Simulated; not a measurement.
# Alpha-Al2Se3 ferroelectric layer monolayer in a perpendicular field

Wanted: the out-of-plane response of the alpha-Al2Se3 ferroelectric layer monolayer. A positive field points along +c.

Main program and level: unnamed code; plane-wave DFT, PBE-D3(BJ), built-in PAW.

Report form: the programs' logs are mostly left out.

## (1) The starting structure

The cell holds 5 atoms: 3 Se and 2 Al. Its edges and angles: a = 3.790 Å, b = 3.790 Å, c = 44.212 Å, α = 90.0°, β = 90.0°, γ = 120.0°. Vacuum lies along c.

## (2) Relaxation

The starting cell is a guess, so the in-plane lattice and the atoms are relaxed first, with the slab cut off from its images along the normal.

input.yaml

```yaml
crystal:
  lattice:
    - [3.79, 0.0, 0.0]
    - [-1.895, 3.2822362803, 0.0]
    - [0.0, 0.0, 44.2121184616]
  atoms:
    - { symbol: Se, position: [0.0, 0.0, 0.4252227818] }
    - { symbol: Al, position: [0.3333333333, 0.6666666667, 0.453947641] }
    - { symbol: Se, position: [0.3333333333, 0.6666666667, 0.5084575826] }
    - { symbol: Al, position: [0.6666666667, 0.3333333333, 0.5465044269] }
    - { symbol: Se, position: [0.0, 0.0, 0.5747772182] }
  periodic: [true, true, false]
kpoints:
  mp_grid: { grid: [12, 12, 1] }
hamiltonian:
  xc: pbe
  dispersion: d3bj
scf:
  occupations: { method: fermi_dirac, width: 0.05 }
  convergence: { dr2_threshold: 1.0e-09 }
relax:
  f_tol: 0.004
  max_steps: 90
  cell: {}
output:
  write_potential: true
  write_density: true
  volumetric_format: npy
```

Run with:

```console
> dft run input.yaml --threads 2 --pin off --max-ram 3072MiB --backend cpu --events-out ev --progress --plain --runs-dir out
```

Elapsed: 56 s, on 2 threads of Intel Xeon 6975P-C (Granite Rapids), shared host; peak memory 0.81 GiB; 1.8 min of CPU time.

Relaxation path:

```tsv
step	energy less that of the first step (eV)	largest force component (eV/Å)	volume (Å³)
1	0.0000	1.1365	549.98
2	-0.1939	0.4053	545.09
3	-0.2095	0.1531	538.15
4	-0.2107	0.0159	536.44
5	-0.2108	0.0027	536.25
6*	-0.2104	0.0027	536.25
```

Relaxation steps marked * repeat the geometry before them on a plane-wave basis chosen anew for their cell, so energy and pressure can jump there.

The run keeps the 6 symmetry operations that it works with, so distortions that break them were not tested.

```tsv
cell as run	before	after	change
a (Å)	3.790	3.742	-1.3 %
b (Å)	3.790	3.742	-1.3 %
```

The atoms that moved most (Å, along periodic axes as changes of fractional coordinates times the final cell, across vacuum about the mean position):

```tsv
atom	dx	dy	dz	length
Se1	0.000	0.000	0.210	0.210
Se5	0.000	0.000	-0.147	0.147
Al4	0.000	0.000	-0.128	0.128
Al2	0.000	0.000	0.082	0.082
Se3	0.000	0.000	-0.016	0.016
```

Final coordinates:

```xyz
5
Lattice="3.7424 0.0000 0.0000 -1.8712 3.2410 0.0000 0.0000 0.0000 44.2121" Properties=species:S:1:pos:R:3
Se    0.0000    0.0000   19.0100
Al    0.0000    2.1607   20.1519
Se    0.0000    2.1607   22.4637
Al    1.8712    1.0803   24.0338
Se    0.0000    0.0000   25.2648
```

The lattice constant a goes from 3.790 to 3.742 Å.

## (3) Single point, field 0

A sawtooth potential applies the field, turning back in the middle of the vacuum. With the dipole correction the typed value is the field outside the slab. The induced dipole is small, so the SCF threshold is tight.

The cell differs from the one that the last finished run ended in (c 44.212 → 24.255 Å).

input.yaml

```yaml
crystal:
  lattice:
    - [3.7423918312, 0.0, 0.0]
    - [-1.8711959156, 3.2410063967, 0.0]
    - [0.0, 0.0, 24.2547816958]
  atoms:
    - { symbol: Se, position: [0.0, 0.0, 0.3710608536] }
    - { symbol: Al, position: [0.3333333333, 0.6666666667, 0.4181419175] }
    - { symbol: Se, position: [0.3333333333, 0.6666666667, 0.5134513445] }
    - { symbol: Al, position: [0.6666666667, 0.3333333333, 0.5781877002] }
    - { symbol: Se, position: [0.0, 0.0, 0.6289391464] }
kpoints:
  mp_grid: { grid: [12, 12, 1] }
  band_path:
    path: [[0, 0, 0], [0.5, 0, 0], [0.33333333, 0.33333333, 0], [0, 0, 0]]
    npoints: 16
hamiltonian:
  xc: pbe
  dispersion: d3bj
scf:
  occupations: { method: fermi_dirac, width: 0.02585 }
  convergence: { dr2_threshold: 1.0e-10 }
efield:
  axis: 3
  dipole_correction: true
  ramp_position: 0.97
  ramp_width: 0.06
  amplitude: 0
output:
  dos: { projected: true, e_range: [-6, 5] }
  write_potential: true
  write_density: true
  volumetric_format: npy
  elf: true
```

It took 19 s on 2 threads; peak memory 0.64 GiB; 34 s of CPU time.

Numbers from this step:

```
gap on the k-mesh                  : 1.633 eV
dipole along the normal            : -0.1202 e·Å
gap along the path                 : 1.629 eV
smallest direct gap along the path : 1.887 eV
step between the vacuum levels     : 1.793 eV
ionisation energy, upper face      : 6.420 eV
electron affinity, upper face      : 4.791 eV
ionisation energy, lower face      : 4.627 eV
gap, the smaller of path and mesh  : 1.629 eV
```

Running mean over a fixed 2.6 Å (it still follows the layers) of the planar mean; the ramp of the sawtooth is left out. Table of electron's electrostatic potential energy less the Fermi level by z:

z (Å), electron's electrostatic potential energy less the Fermi level (eV) and a bar from the least value:
```
        3       3.80 #########################
        4       3.80 #########################
        5       3.80 #########################
        6       3.77 #########################
        7       3.10 #######################
        8      -0.10 #############
        9      -4.08 ##
       10      -4.62 
       11      -2.44 ######
       12      -1.74 ########
       13      -3.16 ####
       14      -4.07 ##
       15      -2.90 #####
       16       0.75 ################
       17       4.28 ##########################
       18       5.52 ##############################
       19       5.59 ##############################
       20       5.59 ##############################
       21       5.59 ##############################
```

The density of states has structure finer than the step of the table below, so its rows give means over 0.25 eV, whole bins alone (the curve runs from -6 to 2.79 eV). Peaks (eV: height): -5.060: 13.4, -4.430: 6.15, -3.660: 8.56, -1.730: 9.79, -1.370: 13.2, 1.390: 5.59, 2.350: 6.48.

Density of states against energy, zero at the Fermi level of the run, which the smearing sets inside the gap; means over each step:

```tsv
energy (eV)	density of states (states/eV a cell)
-5.75	0.985
-5.50	1.12
-5.25	1.58
-5.00	5.61
-4.75	2.38
-4.50	4.22
-4.25	3.35
-4.00	2.73
-3.75	3.56
-3.50	3.36
-3.25	3.94
-3.00	3.06
-2.75	2.73
-2.50	2.21
-2.25	2.14
-2.00	2.46
-1.75	4.78
-1.50	3.12
-1.25	4.72
-1.00	1.47
-0.75	0.342
-0.50	0
-0.25	0
0.00	0
0.25	0
0.50	0
0.75	0.0815
1.00	0.832
1.25	1.65
1.50	2.90
1.75	2.43
2.00	3.13
2.25	3.42
2.50	2.69
```

Projected DOS per atom over height of the atomic layer and energy from the Fermi level. Layers: Se Al Se Al Se from below.

Ten even steps from '_' (0.00 states/eV) to '@' (2.40 states/eV), each cell a mean:
```
..--....__
::++......
::==__..__
..==__..__
__..______
__________
__________
__________
__________
____::__--
____**__@@
____--__@@
____--__==
____--..--
--__==..::
**__--..::
**........
**..::..::
**..::....
==::**::..
..________
____..____
```
Columns: height of the atomic layer (Å) from 9 to 15.3 (not evenly spaced); rows upwards: energy from the Fermi level (eV) from -5.96 to 2.77.

Electronic bands along the path, in eV, zero at the Fermi level of the run, which the smearing sets inside the gap:

```tsv
point	band 24	band 25	band 26	band 27	band 28	band 29	band 30	band 31
Γ	-1.31	-1.31	-0.88	-0.88	1.01	2.30	3.19	3.43
halfway	-2.67	-2.25	-1.70	-0.98	1.57	2.31	2.88	3.89
M	-3.32	-2.82	-1.71	-1.29	0.80	1.33	1.85	3.65
halfway	-3.50	-3.32	-2.27	-1.36	1.37	2.10	2.88	3.79
K	-3.67	-3.50	-2.83	-1.26	1.29	2.38	3.91	3.95
halfway	-3.51	-2.10	-1.75	-1.47	2.28	2.63	3.34	3.39
Γ	-1.31	-1.31	-0.88	-0.88	1.01	2.30	3.19	3.43
```

ELF in the ca plane at fractional y = 0.667, with atoms of Al and Se within 0.2 Å of it. It is the smooth field of the valence electrons, not physical close to the nuclei.

Ten even steps from '0' (0.00) to '9' (0.87), each cell a mean:
```
00000000000000013577777742112333335899887631
00000000000000013678877641000111236999988642
00000000000000013567788752113455435898877531
00000000000000001245678753457888743466654310
00000000000000000012466423788889852122221000
00000000000000000001232002998646862000000000
00000000000000000000120112998414862000000000
00000000000000000001243102898657862000000000
00000000000000000123567633788899852233322100
00000000000000001356778753356788633577665320
```
Columns run along c (16.0 Å, from fractional 0.06 to 0.72 of the cell), rows up along a (3.7 Å). Atoms in or near the plane, at fractional coordinates: Al at (0.42, 0.33), Se at (0.51, 0.33).

Electrostatic potential energy in the ca plane at fractional y = 0.667, with atoms of Al and Se within 0.2 Å of it. With pseudopotentials it is smooth inside the atoms' cores, unlike the true potential.

Ten even steps from '0' (-18 eV) to '9' (5 eV), each cell a mean:
```
99999999999999999987656778899988766666678999
99999999999999999987556788899998765565578999
99999999999999999987666778889888776666789999
99999999999999999988766546787656777778889999
99999999999999999998762001563000478888999999
99999999999999999998740120240131068899999999
99999999999999999998730341130353058899999999
99999999999999999998740110340121168899999999
99999999999999999998763102574101478888999999
99999999999999999988766556788767777777889999
```
Columns run along c (16.0 Å, from fractional 0.06 to 0.72 of the cell; values clipped at the 3rd and 97th percentile), rows up along a (3.7 Å). Atoms in or near the plane, at fractional coordinates: Al at (0.42, 0.33), Se at (0.51, 0.33).

Valence density in the ca plane at fractional y = 0.667, with atoms of Al and Se within 0.2 Å of it. It is the smooth field of the valence electrons, not physical close to the nuclei.

Ten steps, logarithmic in the rise over the least value, from '0' (0 e/Å³) to '9' (33 e/Å³), each cell a mean:
```
00000000000000000001111100000000001111110000
00000000000000000001111100000000001112110000
00000000000000000001111100000000000111110000
00000000000000000000111100001111100011100000
00000000000000000000011000112343210000000000
00000000000000000000000000123686310000000000
00000000000000000000000000124897310000000000
00000000000000000000000000123676310000000000
00000000000000000000011100111232110000000000
00000000000000000000111100000111100011100000
```
Columns run along c (16.0 Å, from fractional 0.06 to 0.72 of the cell), rows up along a (3.7 Å). Atoms in or near the plane, at fractional coordinates: Al at (0.42, 0.33), Se at (0.51, 0.33).

The gap is 1.63 eV, with the valence edge 6.42 eV and the conduction edge 4.79 eV under the upper vacuum level.

## (4) Atoms held, field 0.1 V/Å

Edit input.yaml of step 3 so:

```diff
@@ -27,5 +27,4 @@
   ramp_width: 0.06
-  amplitude: 0
+  amplitude: 0.1
 output:
-  dos: { projected: true, e_range: [-6, 5] }
   write_potential: true
@@ -33,2 +32 @@
   volumetric_format: npy
-  elf: true
```

The job ended after 18 s (2 threads; peak memory 0.56 GiB).

The dipole is -0.0665 e·Å, 0.0536 e·Å from its value without field, and the gap 1.594 eV.

## (5) Atoms held, field -0.1 V/Å

Edit input.yaml of step 4 so:

```diff
@@ -27,3 +27,3 @@
   ramp_width: 0.06
-  amplitude: 0.1
+  amplitude: -0.1
 output:
```

Run time: 22 s. Hardware: 2 threads; peak memory 0.57 GiB.

The dipole is -0.174 e·Å, -0.0536 e·Å from its value without field, and the gap 1.662 eV.

## (6) Response, atoms held

This step: plane-wave DFT, PBE-D3(BJ), built-in PAW; response to a field along the normal, atoms held.

The dipoles give the slope, and the difference of two potentials shows where the field is screened.

This step gave:

* equivalent conductor thickness p/(ε₀AE): 7.997 Å
* distance between the outer atoms: 6.255 Å

The dipole of the cell by applied field:

```tsv
applied field (V/Å)	dipole of the cell (e·Å)
-0.1000	-0.174
0.0000	-0.120
0.1000	-0.0665
```

Local field over the applied field, running mean. From the potentials at -0.1 and 0.1 V/Å; running mean over 2.5 Å. Local field over applied field against z:

```tsv
z (Å)	local field over applied field
4.5	0.999
5.0	0.996
5.5	0.987
6.0	0.964
6.5	0.908
7.0	0.796
7.5	0.635
8.0	0.457
8.5	0.286
9.0	0.166
9.5	0.127
10.0	0.128
10.5	0.128
11.0	0.128
11.5	0.103
12.0	0.0629
12.5	0.0577
13.0	0.0698
13.5	0.0703
14.0	0.0800
14.5	0.0954
15.0	0.123
15.5	0.214
16.0	0.373
16.5	0.552
17.0	0.724
17.5	0.863
18.0	0.944
18.5	0.980
19.0	0.993
19.5	0.998
20.0	0.999
```

Electrons, planar mean, per unit field. Table of induced electron density by z:

z (Å), induced electron density (e/Å³ per V/Å) and a bar from the least value:
```
      4.5    0.00001 ##############
      5.0    0.00002 ##############
      5.5    0.00006 ###############
      6.0    0.00017 ###############
      6.5    0.00047 ################
      7.0    0.00118 ####################
      7.5    0.00257 ##########################
      8.0    0.00355 ##############################
      8.5    0.00183 ######################
      9.0    0.00079 ##################
      9.5    0.00003 ###############
     10.0   -0.00190 ######
     10.5   -0.00055 ############
     11.0    0.00150 #####################
     11.5    0.00090 ##################
     12.0    0.00032 ################
     12.5    0.00026 ################
     13.0   -0.00140 ########
     13.5   -0.00093 ##########
     14.0    0.00143 #####################
     14.5    0.00064 #################
     15.0   -0.00067 ###########
     15.5   -0.00108 ##########
     16.0   -0.00301 #
     16.5   -0.00328 
     17.0   -0.00178 #######
     17.5   -0.00073 ###########
     18.0   -0.00027 #############
     18.5   -0.00009 ##############
     19.0   -0.00003 ##############
     19.5   -0.00001 ##############
     20.0    0.00000 ##############
```

The smaller of the gaps on the path and on the k-mesh, counted as 0 under 0.03 eV. The gap by applied field:

```tsv
applied field (V/Å)	gap (eV)
-0.1000	1.66
0.0000	1.63
0.1000	1.59
```

By hand: between -0.1 and 0.1 V/Å the dipole changes by 0.1072 e·Å, a slope of 0.5361 e·Å²/V. A perfect conductor of thickness t has p = ε₀AEt, so t = 180.95 × 0.5361 / 12.129 = 8.00 Å (e/ε₀ = 180.95 V·Å, A in Å²).

The induced dipole is that of a conductor 8.00 Å thick.

## (7) Outcome

| Property | Result |
| --- | --- |
| gap without field | 1.63 eV |
| ionisation energy, upper face | 6.42 eV |
| electron affinity, upper face | 4.79 eV |
| step between the vacuum levels | 1.79 eV |
| equivalent conductor thickness, atoms held | 8.00 Å |

**Reading.** The induced dipole equals that of a perfect conductor 8.00 Å thick, while the outer atoms lie 6.25 Å apart; an out-of-plane ε follows only once a thickness t is chosen, by 1 − 1/ε = 8.00 Å / t. The two faces differ: the vacuum level above lies 1.79 eV higher than the one below. The gap goes from 1.63 eV to 1.66 eV at -0.1 V/Å. Semilocal functionals give gaps that are too small, and excitons are not included. Spin-orbit coupling is left out.

[Logs are printed without paths, hosts, clocks, repeated set-up lines and the standing remarks that a program may print on its own settings, such as how far it seeks lower states.]

[Hosts, paths, dates, database ids (printed as entryN), source tags and the programs' standing remarks are cut or masked in the printed files.]

[Maps of the electrostatic potential energy from the program leave out the sawtooth potential of an applied field or a dipole correction, so their vacuum need not be flat; planar profiles and work functions include it.]

[The density of states shown here was stored with 400 of the rows of the run's finer table, so its peaks can read low, often by over a quarter, or be missed, and its means over a window can be off by a tenth or more.]
